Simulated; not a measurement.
# Simulated STM of Ir(110)-(2x1)-F, top site, part 3 of 3

Aim: Tersoff-Hamann images and vacuum spectra of Ir(110)-(2x1)-F, top site.

Plane-wave DFT, PBE-D3(BJ), built-in PAW (the session's first sound run).

So far, work function, upper face (eV): step 2 (relaxing the slab) 6.74; step 3 (band densities for the images) 6.74.

### 4. Another functional: hamiltonian.xc = "lda"

This step: plane-wave DFT, LDA, built-in PAW; Tersoff-Hamann images, but for the change named below.

The geometry is kept and the functional is LDA; other changes against the main runs: but for the change named below files and no dispersion term, which doesn't act on the electrons.

Contents of input.yaml:

```yaml
crystal:
  lattice:
    - [3.84, 0.0, 0.0]
    - [0.0, 5.4305800795, 0.0]
    - [0.0, 0.0, 24.4497918069]
  atoms:
    - { symbol: Ir, position: [0.0, 0.0, 0.347651222] }
    - { symbol: Ir, position: [0.0, 0.5, 0.347651222] }
    - { symbol: Ir, position: [0.5, 0.25, 0.4031790985] }
    - { symbol: Ir, position: [0.5, 0.75, 0.4031790985] }
    - { symbol: Ir, position: [0.0, 0.0, 0.4580226105] }
    - { symbol: Ir, position: [0.0, 0.5, 0.45717315] }
    - { symbol: Ir, position: [0.5, 0.2473520799, 0.5171069246] }
    - { symbol: Ir, position: [0.5, 0.7526479201, 0.5171069246] }
    - { symbol: Ir, position: [0.0, 0.0, 0.5670214] }
    - { symbol: Ir, position: [0.0, 0.5, 0.5636272156] }
    - { symbol: F, position: [0.0, 0.0, 0.6458608981] }
kpoints:
  mp_grid: { grid: [16, 12, 1] }
hamiltonian:
  xc: lda
scf:
  occupations: { method: fermi_dirac, width: 0.05 }
  convergence: { dr2_threshold: 1.0e-09 }
  n_extra_bands: 23
efield:
  axis: 3
  dipole_correction: true
  ramp_position: 0.97
  ramp_width: 0.06
output:
  band_densities: [{ e_range: [-1.0, 0] }, { e_range: [0, 1.0] }]
  write_potential: true
  write_density: true
  volumetric_format: npy
basis:
  ecutwfc: "600 eV"
```

Command:

```
$ dft run input.yaml --threads 4 --pin off --max-ram 6144MiB --backend cpu --events-out ev --progress --plain --runs-dir out
```

Numbers of over 12 decimals in the logs are rounded to 6 here.

What it wrote:

```text
[...]
Crystal: 11 atoms, lattice volume = 509.862 Å³
Basis set: ecut = 600 eV, 17015 PW (Γ)
Bands: 112, of which v1, the nominal top of the filled ones, is band 89 counted from 1 (88 counted from 0)
Symmetry: 4 space group operations
[...]
k-points: 63 of 192
[...]
SCF iter   1: F=—  HF=-117418.253991 eV  |F-HF|=—  |Δ(HF+E_count)|=         —  Δρ=1.21e-2  dr2=5.15e0  ethr=1.77e-3  p=-0.221 e·Å  D=-7.84e-2 V/Å  ΔV_dip=1.92 eV  dr2_dipole=1.72e0  V_vac-E_F(+/−)=7.01/5.09 eV  ⟨swp⟩=8.4  Hψ=32220  notcnv=0  defer=280
[...]
SCF iter  13: F=-117418.132128 eV  HF=-117418.132128 eV  |F-HF|=8.59e-10  |Δ(HF+E_count)|=   5.56e-9  Δρ=2.90e-7  dr2=8.97e-10  ethr=1.00e-12  p=-0.192 e·Å  D=-6.80e-2 V/Å  ΔV_dip=1.66 eV  dr2_dipole=9.12e-12  V_vac-E_F(+/−)=7.08/5.41 eV  ⟨swp⟩=15.5  Hψ=25670  notcnv=0
SCF 1 converged in 13 iterations: F = -117418.132128 eV  dr2 = 8.97e-10
[...]
SCF converged after 13 iterations
Free energy (F): -117418.132128 eV
[...]
Internal energy: -117417.997017 eV  (E = F + TS)
E sigma→0 (E₀):  -117418.064573 eV
Entropy (-TS):   -0.135110 eV (-12.283 meV/atom)
Fermi energy:    2.685604 eV
Dipole field:    D = -0.067980 V/Å  (p = -0.191545 e·Å, saw-weighted, corrected)
Work function:   Φ+ = 7.0764 eV   Φ− = 5.4143 eV
[...]
--- Band table (eV; the first three rows and the last of 63) ---
  k-point 0: bands = [... 85 lower, 2.7460, 2.7481, 2.8829, 2.9023, 3.1958, 3.3179, 3.4434, 3.6342, ... 19 higher]
  k-point 1: bands = [... 85 lower, 2.7020, 2.7792, 2.7894, 2.8636, 3.1996, 3.2652, 3.5566, 3.6415, ... 19 higher]
  k-point 2: bands = [... 85 lower, 2.5624, 2.6771, 2.7820, 2.8353, 3.1055, 3.1315, 3.3663, 3.5759, ... 19 higher]
  k-point 62: bands = [... 85 lower, 1.5311, 1.8786, 2.0278, 2.2624, 2.4452, 2.5782, 2.5796, 3.0632, ... 19 higher]
--- Band densities, each state counted as filled ---
  window                                       electrons  max residual (eV)  cut levels
  e_range: [-1, 0]                             12.802083             3.9e-6           0
  e_range: [0, 1]                              14.104167             4.7e-4           0
```

Run time: 2.4 min. Hardware: 4 threads of Intel Xeon Platinum 8488C (Sapphire Rapids), shared host; peak memory 4.5 GiB; 9.7 min of CPU time.

This step gave:

* energy at zero smearing: -117418.0646 eV
* work function, upper face: 7.076 eV
* work function, lower face: 5.414 eV
* dipole along the normal: -0.1915 e·Å
* decay constant at -1 V: 1.558 Å⁻¹
* decay constant at +1 V: 1.372 Å⁻¹
* step between the vacuum levels: 1.662 eV

Tip height over the top atom over a1 and a2. Constant current at the density 7.240e-07 e/Å^3, sample bias -1 V.

Ten even steps from '0' (2.67 Å) to '9' (3.26 Å):
```
9999876555678999
9998876555678899
9998766555667899
8887765444567788
8777654434456777
6666543333345666
5554432222234455
4433221111122334
2222111000111222
1111000000000111
0000000000000000
0000000000000000
0000000000000000
2111110000011111
3332211111112233
4444322111223444
6655443222344556
7776554333455677
8887665444566788
9988765545567889
9998876555678899
9998876555678899
9999876555678999
```
Columns: a1 from 0 to 0.938; rows upwards: a2 from 0 to 0.978.

Tip height over the top atom over a1 and a2. Constant current at the density 1.464e-06 e/Å^3, sample bias +1 V.

Values in Å, 22 rows by 16 columns, each cell a mean:
```
3.09 3.08 3.07 3.05 3.02 2.97 2.93 2.89 2.87 2.89 2.93 2.97 3.02 3.05 3.07 3.08
3.08 3.08 3.07 3.04 3.01 2.97 2.92 2.89 2.87 2.89 2.92 2.97 3.01 3.04 3.07 3.08
3.08 3.08 3.06 3.04 3.00 2.96 2.92 2.88 2.86 2.88 2.92 2.96 3.00 3.04 3.06 3.08
3.07 3.07 3.05 3.03 3.00 2.95 2.91 2.87 2.86 2.87 2.91 2.95 3.00 3.03 3.05 3.07
3.07 3.06 3.05 3.02 2.99 2.95 2.91 2.88 2.86 2.88 2.91 2.95 2.99 3.02 3.05 3.06
3.06 3.06 3.04 3.02 2.99 2.95 2.91 2.88 2.87 2.88 2.91 2.95 2.99 3.02 3.04 3.06
3.06 3.06 3.04 3.02 2.99 2.95 2.92 2.90 2.89 2.90 2.92 2.95 2.99 3.02 3.04 3.06
3.07 3.06 3.05 3.03 3.00 2.96 2.93 2.91 2.90 2.91 2.93 2.96 3.00 3.03 3.05 3.06
3.07 3.07 3.05 3.03 3.01 2.98 2.95 2.93 2.92 2.93 2.95 2.98 3.01 3.03 3.05 3.07
3.08 3.07 3.06 3.04 3.01 2.98 2.96 2.94 2.93 2.94 2.96 2.98 3.01 3.04 3.06 3.07
3.08 3.07 3.06 3.04 3.02 2.99 2.96 2.94 2.94 2.94 2.96 2.99 3.02 3.04 3.06 3.07
3.08 3.07 3.06 3.04 3.02 2.99 2.96 2.94 2.94 2.94 2.96 2.99 3.02 3.04 3.06 3.07
3.07 3.07 3.06 3.04 3.01 2.98 2.95 2.93 2.93 2.93 2.95 2.98 3.01 3.04 3.06 3.07
3.07 3.06 3.05 3.03 3.00 2.97 2.94 2.92 2.91 2.92 2.94 2.97 3.00 3.03 3.05 3.06
3.06 3.06 3.05 3.02 2.99 2.96 2.93 2.90 2.90 2.90 2.93 2.96 2.99 3.02 3.05 3.06
3.06 3.06 3.04 3.02 2.99 2.95 2.92 2.89 2.88 2.89 2.92 2.95 2.99 3.02 3.04 3.06
3.07 3.06 3.05 3.02 2.99 2.95 2.91 2.88 2.87 2.88 2.91 2.95 2.99 3.02 3.05 3.06
3.07 3.06 3.05 3.03 2.99 2.95 2.91 2.87 2.86 2.87 2.91 2.95 2.99 3.03 3.05 3.06
3.08 3.07 3.06 3.03 3.00 2.96 2.91 2.88 2.86 2.88 2.91 2.96 3.00 3.03 3.06 3.07
3.08 3.08 3.06 3.04 3.01 2.97 2.92 2.88 2.87 2.88 2.92 2.97 3.01 3.04 3.06 3.08
3.08 3.08 3.07 3.05 3.01 2.97 2.93 2.89 2.87 2.89 2.93 2.97 3.01 3.05 3.07 3.08
3.09 3.08 3.07 3.05 3.02 2.97 2.93 2.89 2.87 2.89 2.93 2.97 3.02 3.05 3.07 3.08
```
Columns: a1 from 0 to 0.938; rows upwards: a2 from 0 to 0.978.

The work function comes to 7.08 eV, +0.33 eV from the first level.

### 5. Another functional: hamiltonian.xc = "rpbe"

This step: plane-wave DFT, RPBE, built-in PAW; Tersoff-Hamann images, but for the change named below.

The geometry is kept and the functional is RPBE; other changes against the main runs: but for the change named below files and no dispersion term, which doesn't act on the electrons.

input.yaml: that of step 4 with these lines changed.

```diff
@@ -20,3 +20,3 @@
 hamiltonian:
-  xc: lda
+  xc: rpbe
 scf:
```

What it wrote:

```text
[...]
Crystal: 11 atoms, lattice volume = 509.862 Å³
Basis set: ecut = 600 eV, 17015 PW (Γ)
Bands: 112, of which v1, the nominal top of the filled ones, is band 89 counted from 1 (88 counted from 0)
Symmetry: 4 space group operations
[...]
k-points: 63 of 192
[...]
SCF iter   1: F=—  HF=-120291.133388 eV  |F-HF|=—  |Δ(HF+E_count)|=         —  Δρ=9.90e-3  dr2=4.45e0  ethr=1.77e-3  p=-0.221 e·Å  D=-7.84e-2 V/Å  ΔV_dip=1.92 eV  dr2_dipole=1.45e0  V_vac-E_F(+/−)=6.61/4.70 eV  ⟨swp⟩=8.2  Hψ=31481  notcnv=0  defer=284
[...]
SCF iter  12: F=-120291.059901 eV  HF=-120291.059901 eV  |F-HF|=6.26e-10  |Δ(HF+E_count)|=   1.18e-9  Δρ=2.00e-7  dr2=2.96e-10  ethr=1.00e-12  p=-0.198 e·Å  D=-7.01e-2 V/Å  ΔV_dip=1.71 eV  dr2_dipole=9.71e-12  V_vac-E_F(+/−)=6.61/4.90 eV  ⟨swp⟩=16.0  Hψ=25873  notcnv=0
SCF 1 converged in 12 iterations: F = -120291.059901 eV  dr2 = 2.96e-10
[...]
SCF converged after 12 iterations
Free energy (F): -120291.059901 eV
[...]
Internal energy: -120290.925619 eV  (E = F + TS)
E sigma→0 (E₀):  -120290.992760 eV
Entropy (-TS):   -0.134282 eV (-12.207 meV/atom)
Fermi energy:    3.161585 eV
Dipole field:    D = -0.070137 V/Å  (p = -0.197623 e·Å, saw-weighted, corrected)
Work function:   Φ+ = 6.6138 eV   Φ− = 4.8990 eV
[...]
--- Band table (eV; the first three rows and the last of 63) ---
  k-point 0: bands = [... 85 lower, 3.2198, 3.2438, 3.3580, 3.3633, 3.7108, 3.7765, 3.9325, 4.1169, ... 19 higher]
  k-point 1: bands = [... 85 lower, 3.1765, 3.2662, 3.2761, 3.3216, 3.7114, 3.7254, 4.0442, 4.1167, ... 19 higher]
  k-point 2: bands = [... 85 lower, 3.0420, 3.1529, 3.2468, 3.3239, 3.5877, 3.6091, 3.8432, 4.0613, ... 19 higher]
  k-point 62: bands = [... 85 lower, 2.0116, 2.3598, 2.5124, 2.7472, 2.9294, 3.0434, 3.0496, 3.5638, ... 19 higher]
--- Band densities, each state counted as filled ---
  window                                       electrons  max residual (eV)  cut levels
  e_range: [-1, 0]                             12.708333             4.2e-6           0
  e_range: [0, 1]                              13.979167             3.9e-4           0
```

Elapsed: 2.4 min, on 4 threads; peak memory 4.5 GiB.

This step gave:

| Item | Value |
| --- | --- |
| energy at zero smearing | -120290.9928 eV |
| work function, upper face | 6.614 eV |
| work function, lower face | 4.899 eV |
| dipole along the normal | -0.1976 e·Å |
| decay constant at -1 V | 1.508 Å⁻¹ |
| decay constant at +1 V | 1.321 Å⁻¹ |
| step between the vacuum levels | 1.715 eV |

Tip height over the top atom over a1 and a2. Constant current at the density 9.740e-07 e/Å^3, sample bias -1 V.

Ten even steps from '0' (2.67 Å) to '9' (3.26 Å):
```
9999876656678999
9998876555678899
9988766555667889
8887765444567788
7777654434456777
6665543333345566
5554432222234455
4333221111122333
2222111000111222
1111000000000111
0000000000000000
0000000000000000
0000000000000000
1111100000001111
3332211111112233
4444322111223444
6655443222344556
7776554333455677
8877665444566778
9988765545567889
9998876555678899
9999876555678999
9999876656678999
```
Columns: a1 from 0 to 0.938; rows upwards: a2 from 0 to 0.978.

Tip height over the top atom over a1 and a2. Constant current at the density 2.047e-06 e/Å^3, sample bias +1 V.

Ten even steps from '0' (2.86 Å) to '9' (3.08 Å):
```
9987642101246789
9987642000246789
9987642000246789
9987542000245789
9887532000235788
9887532000235788
9887542111245788
9987643212346789
9987653222356789
9998654333456899
9998754333457899
9998754333457899
9998754333457899
9987654323456789
9987643222346789
9887542111245788
9887542101245788
9887532000235788
9987532000235789
9987642000246789
9987642000246789
9987642000246789
9987642101246789
```
Columns: a1 from 0 to 0.938; rows upwards: a2 from 0 to 0.978.

The work function comes to 6.61 eV, -0.13 eV from the first level.

### 6. A changed input

This step: plane-wave DFT, PBE-D3(BJ), built-in PAW; Tersoff-Hamann images.

A run with a changed input: it repeats the earlier run that gave the images with kpoints.mp_grid.grid from [16, 12, 1] to [4, 3, 1]; its output block differs too.

input.yaml: that of step 5 with these lines changed.

```diff
@@ -18,5 +18,6 @@
 kpoints:
-  mp_grid: { grid: [16, 12, 1] }
+  mp_grid: { grid: [4, 3, 1] }
 hamiltonian:
-  xc: rpbe
+  xc: pbe
+  dispersion: d3bj
 scf:
```

What it wrote:

```text
[...]
Crystal: 11 atoms, lattice volume = 509.862 Å³
Basis set: ecut = 600 eV, 17015 PW (Γ)
Bands: 112, of which v1, the nominal top of the filled ones, is band 89 counted from 1 (88 counted from 0)
Symmetry: 4 space group operations
[...]
k-points: 6 of 12
[...]
SCF iter   1: F=—  HF=-120158.828095 eV  |F-HF|=—  |Δ(HF+E_count)|=         —  Δρ=1.04e-2  dr2=5.07e0  ethr=1.77e-3  p=-0.221 e·Å  D=-7.84e-2 V/Å  ΔV_dip=1.92 eV  dr2_dipole=1.69e0  V_vac-E_F(+/−)=6.68/4.76 eV  ⟨swp⟩=8.5  Hψ=3035  notcnv=0  defer=16
[...]
SCF iter  14: F=-120158.752430 eV  HF=-120158.752430 eV  |F-HF|=1.60e-10  |Δ(HF+E_count)|=  2.04e-10  Δρ=1.02e-7  dr2=1.04e-10  ethr=1.00e-12  p=-0.193 e·Å  D=-6.86e-2 V/Å  ΔV_dip=1.68 eV  dr2_dipole=5.86e-13  V_vac-E_F(+/−)=6.77/5.09 eV  ⟨swp⟩=13.7  Hψ=2194  notcnv=0
SCF 1 converged in 14 iterations: F = -120158.752430 eV  dr2 = 1.04e-10
[...]
SCF converged after 14 iterations
Free energy (F): -120158.752430 eV
[...]
Internal energy: -120158.600369 eV  (E = F + TS)
E sigma→0 (E₀):  -120158.676400 eV
Entropy (-TS):   -0.152061 eV (-13.824 meV/atom)
Fermi energy:    3.016120 eV
Dipole field:    D = -0.068614 V/Å  (p = -0.193331 e·Å, saw-weighted, corrected)
Work function:   Φ+ = 6.7711 eV   Φ− = 5.0935 eV
[...]
--- Band table (eV; the first three rows and the last of 6) ---
  k-point 0: bands = [... 85 lower, 3.0658, 3.0823, 3.2115, 3.2172, 3.5516, 3.6458, 3.7865, 3.9685, ... 19 higher]
  k-point 1: bands = [... 85 lower, 2.6725, 2.7155, 2.7913, 2.8491, 3.1124, 3.2498, 3.3589, 3.4323, ... 19 higher]
  k-point 2: bands = [... 85 lower, 2.6832, 2.7277, 2.8798, 3.3297, 3.3325, 3.5015, 3.8228, 3.9803, ... 19 higher]
  k-point 5: bands = [... 85 lower, 2.0093, 2.3608, 2.6562, 2.7261, 2.9572, 2.9606, 3.0164, 3.3539, ... 19 higher]
--- Band densities, each state counted as filled ---
  window                                       electrons  max residual (eV)  cut levels
  e_range: [-1, 0]                             13.666667             3.9e-6           0
  e_range: [0, 1]                              12.666667             3.7e-4           0
```

It took 17 s on 4 threads; peak memory 2.2 GiB.

```csv
quantity,this run,earlier run,difference
"work function, upper face (eV)",6.771,6.742,0.029
"work function, lower face (eV)",5.094,5.057,0.036
dipole along the normal (e·Å),-0.1933,-0.1942,8.3e-4
decay constant at -1 V (Å⁻¹),1.515,1.523,-0.0087
"corrugation at -1 V, setpoint from 3 Å (Å)",0.6227,0.5952,0.028
decay constant at +1 V (Å⁻¹),1.364,1.333,0.031
"corrugation at +1 V, setpoint from 3 Å (Å)",0.3744,0.2241,0.15
```

What moves beyond 0.01 in its unit (for the dipole 0.5 % and 5e-5 e·Å, for corrugations under 0.1 Å a tenth of their size): corrugation at +1 V, setpoint from 3 Å (+0.15 Å), work function, lower face (+0.036 eV), decay constant at +1 V (+0.0306 Å⁻¹), work function, upper face (+0.0288 eV) and corrugation at -1 V, setpoint from 3 Å (+0.0275 Å).

The change shows in the results, which are not taken further.

### 7. Varying the input

An input spoilt on purpose, to show how the run answers: it repeats the earlier run that gave the images with efield.amplitude to 0 and efield.dipole_correction from true to false, and scf.max_iter set to 75; its output block differs too.

input.yaml: that of step 6 with these lines changed.

```diff
@@ -18,3 +18,3 @@
 kpoints:
-  mp_grid: { grid: [4, 3, 1] }
+  mp_grid: { grid: [16, 12, 1] }
 hamiltonian:
@@ -26,7 +26,9 @@
   n_extra_bands: 23
+  max_iter: 75
 efield:
   axis: 3
-  dipole_correction: true
+  dipole_correction: false
   ramp_position: 0.97
   ramp_width: 0.06
+  amplitude: 0
 output:
```

What it wrote:

```text
Error: invalid value for `efield.amplitude`: is zero with dipole_correction: false — the section would apply nothing; set a non-zero amplitude, enable dipole_correction, or remove the block
```

Elapsed: 0.03 s, on 4 threads; peak memory 0.042 GiB.

The program refused the input before any cycle.

The program's message: “Error: invalid value for `efield.amplitude`: is zero with dipole_correction: false — the section would apply nothing; set a non-zero amplitude, enable dipole_correction, or remove the block”

The fault put into the input: a field block that applies nothing.

### 8. Results

```
work function                                                       : 6.74 eV
filled states, sample bias -0.3 V, setpoint the mean density at 3 Å : corrugation 0.55 Å, highest over F
filled states, sample bias -0.3 V, setpoint the mean density at 5 Å : corrugation 0.28 Å, highest over F
filled states, sample bias -1 V, setpoint the mean density at 3 Å   : corrugation 0.60 Å, highest over F
filled states, sample bias -1 V, setpoint the mean density at 5 Å   : corrugation 0.33 Å, highest over F
filled states, sample bias -2 V, setpoint the mean density at 3 Å   : corrugation 0.70 Å, highest over F
filled states, sample bias -2 V, setpoint the mean density at 5 Å   : corrugation 0.37 Å, highest over F
empty states, sample bias +0.3 V, setpoint the mean density at 3 Å  : corrugation 0.46 Å, highest 0.7 Å off the nearest upper atom (F)
empty states, sample bias +0.3 V, setpoint the mean density at 5 Å  : corrugation 0.18 Å, highest over F
empty states, sample bias +1 V, setpoint the mean density at 3 Å    : corrugation 0.22 Å, highest over F
empty states, sample bias +1 V, setpoint the mean density at 5 Å    : corrugation 0.11 Å, highest over Ir
empty states, sample bias +2 V, setpoint the mean density at 3 Å    : corrugation 0.65 Å, highest over F
empty states, sample bias +2 V, setpoint the mean density at 5 Å    : corrugation 0.34 Å, highest over F
```

In words: The bright spots lie over F in the filled states and over a point to the side of F or, by bias and height, over F or, by bias and height, over Ir in the empty states, with corrugations from 0.11 to 0.70 Å. Between 3 and 5 Å the density falls as exp(−2κz) with κ from 1.29 to 1.56 Å⁻¹, so the current drops by a factor of 13 to 23 per ångström. The Tersoff-Hamann model takes an s-wave tip and leaves out forces between tip and sample. The in-plane cell was held at the value typed in, not relaxed. Spin-orbit coupling is left out, which matters for the bands of elements this heavy.

[Logs are printed without paths, hosts, clocks, repeated set-up lines and the standing remarks that a program may print on its own settings, such as how far it seeks lower states.]

[Hosts, paths, dates, database ids (printed as entryN), source tags and the programs' standing remarks are cut or masked in the printed files.]
